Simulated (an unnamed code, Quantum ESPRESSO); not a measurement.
# CdSe (Cadmoselite): zone-centre phonons

Which modes does CdSe (Cadmoselite) have at the zone centre?

Program: Quantum ESPRESSO 7.5. Level of theory: DFT LDA, scalar-relativistic, plane waves, GBRV ultrasoft pseudopotentials. Results are calculated unless marked as measured.

The database entry behind the starting cell differs from later determinations by our own check (inner coordinate of an old entry), so it need not match the best structure at ambient conditions.

## 1. The structure

The structure is hexagonal, space group P6_3mc (No. 186). Conventional cell: a = 4.300 Å, b = 4.300 Å, c = 7.020 Å, α = 90.00°, β = 90.00°, γ = 120.00°. Nearest to Cd lie 4 Se at 2.61 to 2.70 Å. Nearest to Se lie 4 Cd at 2.61 to 2.70 Å. Farther neighbours and most contacts between anions are not listed.

## 2. A first look

Before anything dear is run, a loose run with smearing shows whether this is a metal and how far the cell is from rest.

probe.in reads:

```
&CONTROL
  calculation = 'scf'
  prefix      = 'x'
  outdir      = './tmp'
  pseudo_dir  = './pseudo'
  tprnfor     = .true.
  tstress     = .true.
  verbosity   = 'high'
/
&SYSTEM
  ibrav       = 0
  nat         = 4
  ntyp        = 2
  ecutwfc     = 40.0
  ecutrho     = 240.0
  occupations = 'smearing'
  smearing    = 'gaussian'
  degauss     = 0.01
/
&ELECTRONS
  conv_thr         = 1.0d-07
  mixing_beta      = 0.7
  electron_maxstep = 100
/
ATOMIC_SPECIES
 Cd    112.4140  Cd.upf
 Se     78.9710  Se.upf
CELL_PARAMETERS angstrom
     4.300000000    0.000000000    0.000000000
    -2.150000000    3.723909240    0.000000000
     0.000000000    0.000000000    7.020000000
ATOMIC_POSITIONS crystal
 Cd     0.333333330   0.666666670   0.000000000
 Cd     0.666666670   0.333333330   0.500000000
 Se     0.333333330   0.666666670   0.385000000
 Se     0.666666670   0.333333330   0.885000000
K_POINTS automatic
 6 6 4 0 0 0
```

Command:

```console
> OMP_NUM_THREADS=1 mpirun -n 8 pw.x -nk 8 -in probe.in > probe.out
```

Log:

```text
[banners, grids, parts of the stress and lines that vanish by symmetry left out]
Program PWSCF v.7.5
     Message from routine setup:
     using ibrav=0 with symmetry is DISCOURAGED, use correct ibrav instead
[...]
kinetic-energy cutoff     =      40.0000  Ry
     charge density cutoff     =     240.0000  Ry
     scf convergence threshold =      1.0E-07
[...]
Exchange-correlation= SLA  PZ   NOGX NOGC
                           (   1   1   0   0   0   0   0)
[...]
12 Sym. Ops. (no inversion) found ( 6 have fractional translation)
[...]
(     0          1          0      )
                  (     0          0          1      )
[...]
(  0.0000000  1.0000000  0.0000000 )
                  (  0.0000000  0.0000000  1.0000000 )
[...]
(     0         -1          0      )       (  0.0000000 )
[...]
(     0          0          1      )
[...]
( -0.8660254 -0.5000000  0.0000000 )
                  (  0.0000000  0.0000000  1.0000000 )
[...]
number of k points=    21  Gaussian smearing, width (Ry)=  0.0100
[...]
End of self-consistent calculation
[...]
the Fermi energy is     5.2230 ev
!    total energy              =    -315.56945478 Ry
[...]
convergence has been achieved in   8 iterations
[...]
atom    1 type  1   force =     0.00000000    0.00000000    0.01015083
     atom    2 type  1   force =     0.00000000   -0.00000000    0.01015083
     atom    3 type  2   force =     0.00000000    0.00000000   -0.01015083
     atom    4 type  2   force =     0.00000000    0.00000000   -0.01015083
[...]
Total force =     0.020302     Total SCF correction =     0.000114
[...]
total   stress  (Ry/bohr**3)                   (kbar)     P=      -17.93
[...]
XML data file, charge density, pseudopotentials, collected wavefunctions

   JOB DONE.
```

The job ended after 5.1 s (8 MPI ranks of Arm Neoverse V2, shared host).

This step gave:

* volume per atom: 28.10 Å³
* pressure: -1.793 GPa
* gap on the k-mesh: 0.3983 eV

A gap of 0.40 eV opens on this mesh, so the crystal is taken as an insulator; the start stands at -1.8 GPa.

## 3. Relaxing the cell and atoms

The relaxation runs at a cutoff a fifth above that of the response, since stress converges more slowly with the basis than frequencies do. Forces and stress are brought to rest with tight thresholds.

relax.in reads:

```
&CONTROL
  calculation   = 'vc-relax'
  prefix        = 'x'
  outdir        = './tmp'
  pseudo_dir    = './pseudo'
  tprnfor       = .true.
  tstress       = .true.
  forc_conv_thr = 2.0d-05
  etot_conv_thr = 1.0d-07
  nstep         = 40
/
&SYSTEM
  ibrav       = 0
  nat         = 4
  ntyp        = 2
  ecutwfc     = 48
  ecutrho     = 288.0
  occupations = 'fixed'
  nbnd        = 20
/
&ELECTRONS
  conv_thr         = 1.0d-11
  mixing_beta      = 0.7
  electron_maxstep = 100
/
&IONS
/
&CELL
  press_conv_thr = 0.2
/
ATOMIC_SPECIES
 Cd    112.4140  Cd.upf
 Se     78.9710  Se.upf
CELL_PARAMETERS angstrom
     4.300000000    0.000000000    0.000000000
    -2.150000000    3.723909240    0.000000000
     0.000000000    0.000000000    7.020000000
ATOMIC_POSITIONS crystal
 Cd     0.333333330   0.666666670   0.000000000
 Cd     0.666666670   0.333333330   0.500000000
 Se     0.333333330   0.666666670   0.385000000
 Se     0.666666670   0.333333330   0.885000000
K_POINTS automatic
 9 9 4 0 0 0
```

Command:

```console
> OMP_NUM_THREADS=1 mpirun -n 8 pw.x -nk 8 -in relax.in > relax.out
```

Log:

```text
[banners, grids, parts of the stress and lines that vanish by symmetry left out]
[banner, memory and clock lines left out]
Program PWSCF v.7.5

[...]
kinetic-energy cutoff     =      48.0000  Ry
     charge density cutoff     =     288.0000  Ry
     scf convergence threshold =      1.0E-11
[...]
energy convergence thresh.=      1.0E-07
     force convergence thresh. =      2.0E-05
     press convergence thresh. =      2.0E-01
     Exchange-correlation= SLA  PZ   NOGX NOGC
                           (   1   1   0   0   0   0   0)
[...]
12 Sym. Ops. (no inversion) found ( 6 have fractional translation)
[...]
number of k points=    36
[...]
End of self-consistent calculation
[...]
highest occupied, lowest unoccupied level (ev):     5.0021    5.4023
!    total energy              =    -315.57090213 Ry
[...]
convergence has been achieved in  12 iterations
[...]
atom    1 type  1   force =    -0.00000000    0.00000000    0.01006659
     atom    2 type  1   force =     0.00000000   -0.00000000    0.01006659
     atom    3 type  2   force =     0.00000000    0.00000000   -0.01006659
     atom    4 type  2   force =    -0.00000000    0.00000000   -0.01006659
     Total force =     0.020133     Total SCF correction =     0.000000
[...]
total   stress  (Ry/bohr**3)                   (kbar)     P=      -17.36
[...]
number of bfgs steps    =   0
[...]
CELL_PARAMETERS (angstrom)
[...]
ATOMIC_POSITIONS (crystal)
Cd               0.3333333300        0.6666666700        0.0007588335
Cd               0.6666666700        0.3333333300        0.5007588335
Se               0.3333333300        0.6666666700        0.3842411665
Se               0.6666666700        0.3333333300        0.8842411665
[...]
New effective cutoffs (rho, wfc):  290.37   48.45
[...]
End of self-consistent calculation
[...]
highest occupied, lowest unoccupied level (ev):     5.1132    5.5241
!    total energy              =    -315.57210840 Ry
[...]
convergence has been achieved in   8 iterations
[...]
atom    1 type  1   force =    -0.00000000   -0.00000000    0.00831237
     atom    2 type  1   force =     0.00000000    0.00000000    0.00831237
     atom    3 type  2   force =     0.00000000    0.00000000   -0.00831237
     atom    4 type  2   force =     0.00000000   -0.00000000   -0.00831237
     Total force =     0.016625     Total SCF correction =     0.000001
[...]
total   stress  (Ry/bohr**3)                   (kbar)     P=      -13.49
[...]
number of bfgs steps    =   1
[...]
CELL_PARAMETERS (angstrom)
[...]
ATOMIC_POSITIONS (crystal)
[...]
New effective cutoffs (rho, wfc):  293.30   48.97
[...]
End of self-consistent calculation
[...]
highest occupied, lowest unoccupied level (ev):     5.2378    5.6620
!    total energy              =    -315.57310041 Ry
[...]
convergence has been achieved in   8 iterations
[...]
atom    1 type  1   force =     0.00000000    0.00000000    0.00590539
     atom    2 type  1   force =     0.00000000    0.00000000    0.00590539
     atom    3 type  2   force =    -0.00000000   -0.00000000   -0.00590539
     atom    4 type  2   force =    -0.00000000    0.00000000   -0.00590539
     Total force =     0.011811     Total SCF correction =     0.000001
[...]
total   stress  (Ry/bohr**3)                   (kbar)     P=       -8.87
[...]
total   stress  (Ry/bohr**3)                   (kbar)     P=        0.76
[...]
number of bfgs steps    =   9
[...]
highest occupied, lowest unoccupied level (ev):     5.4849    5.9147
!    total energy              =    -315.57389217 Ry
[...]
convergence has been achieved in   6 iterations
[...]
Total force =     0.000350     Total SCF correction =     0.000000
[...]
total   stress  (Ry/bohr**3)                   (kbar)     P=        0.42
[...]
number of bfgs steps    =  10
[...]
highest occupied, lowest unoccupied level (ev):     5.4780    5.9064
!    total energy              =    -315.57389303 Ry
[...]
convergence has been achieved in   6 iterations
[...]
Total force =     0.000212     Total SCF correction =     0.000000
[...]
total   stress  (Ry/bohr**3)                   (kbar)     P=        0.11
[...]
number of bfgs steps    =  11
[...]
New effective cutoffs (rho, wfc):  295.07   49.20
[...]
highest occupied, lowest unoccupied level (ev):     5.4748    5.9031
!    total energy              =    -315.57389325 Ry
[...]
convergence has been achieved in   6 iterations
[...]
Total force =     0.000081     Total SCF correction =     0.000000
[...]
total   stress  (Ry/bohr**3)                   (kbar)     P=       -0.01
[...]
number of bfgs steps    =  12
[...]
CELL_PARAMETERS (angstrom)
[...]
ATOMIC_POSITIONS (crystal)
[...]
New effective cutoffs (rho, wfc):  295.05   49.19
[...]
End of self-consistent calculation
[...]
highest occupied, lowest unoccupied level (ev):     5.4747    5.9031
!    total energy              =    -315.57389328 Ry
[...]
convergence has been achieved in   5 iterations
[...]
atom    1 type  1   force =    -0.00000000   -0.00000000    0.00001187
     atom    2 type  1   force =     0.00000000   -0.00000000    0.00001187
     atom    3 type  2   force =     0.00000000    0.00000000   -0.00001187
     atom    4 type  2   force =    -0.00000000   -0.00000000   -0.00001187
     Total force =     0.000024     Total SCF correction =     0.000001
[...]
total   stress  (Ry/bohr**3)                   (kbar)     P=       -0.02
[...]
bfgs converged in  14 scf cycles and  13 bfgs steps
[...]
End of BFGS Geometry Optimization
     Final enthalpy           =    -315.5738932762 Ry
     File ./tmp/x.bfgs deleted, as requested
[...]
CELL_PARAMETERS (angstrom)
[...]
ATOMIC_POSITIONS (crystal)
[...]
Se               0.3333333300        0.6666666700        0.3801313559
Se               0.6666666700        0.3333333300        0.8801313559
[...]
Final scf calculation at the relaxed structure.
[...]
kinetic-energy cutoff     =      48.0000  Ry
     charge density cutoff     =     288.0000  Ry
     scf convergence threshold =      2.0E-13
[...]
press convergence thresh. =      2.0E-01
     Exchange-correlation= SLA  PZ   NOGX NOGC
                           (   1   1   0   0   0   0   0)
[...]
12 Sym. Ops. (no inversion) found ( 6 have fractional translation)
[...]
number of k points=    36
[...]
End of self-consistent calculation
[...]
highest occupied, lowest unoccupied level (ev):     5.4747    5.9031
!    total energy              =    -315.57347510 Ry
[...]
convergence has been achieved in  16 iterations
[...]
atom    1 type  1   force =     0.00000000   -0.00000000    0.00001042
     atom    2 type  1   force =    -0.00000000   -0.00000000    0.00001042
     atom    3 type  2   force =     0.00000000    0.00000000   -0.00001042
     atom    4 type  2   force =    -0.00000000   -0.00000000   -0.00001042
     Total force =     0.000021     Total SCF correction =     0.000000
[...]
total   stress  (Ry/bohr**3)                   (kbar)     P=        0.94
[...]
XML data file, charge density, pseudopotentials, collected wavefunctions
```

Wall time 1.9 min (8 MPI ranks); 15 min of CPU time.

The steps of the relaxation:

```tsv
step	energy less that of the first step (eV)	largest force (eV/Å)	pressure (GPa)	volume (Å³)
1	0.0000	0.2588	-1.74	112.41
2	-0.0164	0.2137	-1.35	111.42
3	-0.0299	0.1518	-0.89	110.33
4	-0.0392	0.0311	-0.09	108.66
5	-0.0394	0.0170	0.01	108.46
6	-0.0396	0.0101	0.07	108.34
7	-0.0398	0.0073	0.11	108.27
8	-0.0401	0.0064	0.12	108.24
9	-0.0404	0.0061	0.12	108.25
10	-0.0406	0.0056	0.08	108.33
11	-0.0407	0.0045	0.04	108.39
12	-0.0407	0.0027	0.01	108.45
13	-0.0407	0.0010	0.00	108.47
14	-0.0407	0.0003	0.00	108.47
15	-0.0350	0.0003	0.09	108.47
```

```tsv
conventional cell, symmetrised	before	after	change
a (Å)	4.300	4.247	-1.2 %
b (Å)	4.300	4.247	-1.2 %
c (Å)	7.020	6.943	-1.1 %
volume (Å³/atom)	28.10	27.12	-3.5 %
```

The atoms that moved most (Å, as changes of fractional coordinates times the final cell):

```tsv
atom	dx	dy	dz	length
Cd2	0.000	0.000	0.034	0.034
Cd1	0.000	0.000	0.034	0.034
Se3	0.000	0.000	-0.034	0.034
Se4	0.000	0.000	-0.034	0.034
```

The last row of the table of steps is pw.x's closing run on a basis chosen anew for the final cell, so its energy can jump.

Numbers from this step:

* volume per atom: 27.12 Å³
* pressure: 0.09400 GPa
* gap on the k-mesh: 0.4284 eV

The volume changes by -3.5 % from the cell with which this run began.

## 4. Self-consistent run for the response

Perturbation theory inherits every error of the wavefunctions, so the threshold is set near the limit of the arithmetic. With a gap, occupations are fixed, which also allows the response to an electric field.

scf.in reads:

```
&CONTROL
  calculation = 'scf'
  prefix      = 'x'
  outdir      = './tmp'
  pseudo_dir  = './pseudo'
  tprnfor     = .true.
  tstress     = .true.
/
&SYSTEM
  ibrav       = 0
  nat         = 4
  ntyp        = 2
  ecutwfc     = 40.0
  ecutrho     = 240.0
  occupations = 'fixed'
  nbnd        = 20
/
&ELECTRONS
  conv_thr         = 1.0d-12
  mixing_beta      = 0.7
  electron_maxstep = 100
/
ATOMIC_SPECIES
 Cd    112.4140  Cd.upf
 Se     78.9710  Se.upf
CELL_PARAMETERS angstrom
     4.247378375    0.000000000    0.000000000
    -2.123689187    3.678337572    0.000000000
     0.000000000    0.000000000    6.943082599
ATOMIC_POSITIONS crystal
 Cd     0.333333333   0.666666667   0.004868644
 Cd     0.666666667   0.333333333   0.504868644
 Se     0.333333333   0.666666667   0.380131356
 Se     0.666666667   0.333333333   0.880131356
K_POINTS automatic
 10 10 4 0 0 0
```

Command:

```console
> OMP_NUM_THREADS=1 mpirun -n 8 pw.x -nk 8 -in scf.in > scf.out
```

Log:

```text
[banners, grids, parts of the stress and lines that vanish by symmetry left out]
[banner, memory and clock lines left out]
Program PWSCF v.7.5

[...]
kinetic-energy cutoff     =      40.0000  Ry
     charge density cutoff     =     240.0000  Ry
     scf convergence threshold =      1.0E-12
[...]
Exchange-correlation= SLA  PZ   NOGX NOGC
                           (   1   1   0   0   0   0   0)
[...]
12 Sym. Ops. (no inversion) found ( 6 have fractional translation)
[...]
number of k points=    42
[...]
End of self-consistent calculation
[...]
highest occupied, lowest unoccupied level (ev):     5.4748    5.9031
!    total energy              =    -315.57246633 Ry
[...]
convergence has been achieved in  13 iterations
[...]
atom    1 type  1   force =     0.00000000    0.00000000    0.00001207
     atom    2 type  1   force =    -0.00000000   -0.00000000    0.00001207
     atom    3 type  2   force =     0.00000000   -0.00000000   -0.00001207
     atom    4 type  2   force =     0.00000000    0.00000000   -0.00001207
     Total force =     0.000024     Total SCF correction =     0.000000
[...]
total   stress  (Ry/bohr**3)                   (kbar)     P=        0.65
[...]
XML data file, charge density, pseudopotentials, collected wavefunctions
```

Run time: 13 s. Hardware: 8 MPI ranks; 1.7 min of CPU time.

Numbers from this step:

```
pressure          : 0.06467 GPa
gap on the k-mesh : 0.4283 eV
```

The cell stands at 0.065 GPa, close enough for phonons.

(Continued in part 2 of 4.)

[Host names and launcher messages were left out of these logs when they were recorded.]

[Logs are printed without paths, hosts, clocks, repeated set-up lines and the standing remarks that a program may print on its own settings, such as how far it seeks lower states.]

[Hosts, paths, dates, database ids (printed as entryN), source tags and the programs' standing remarks are cut or masked in the printed files.]
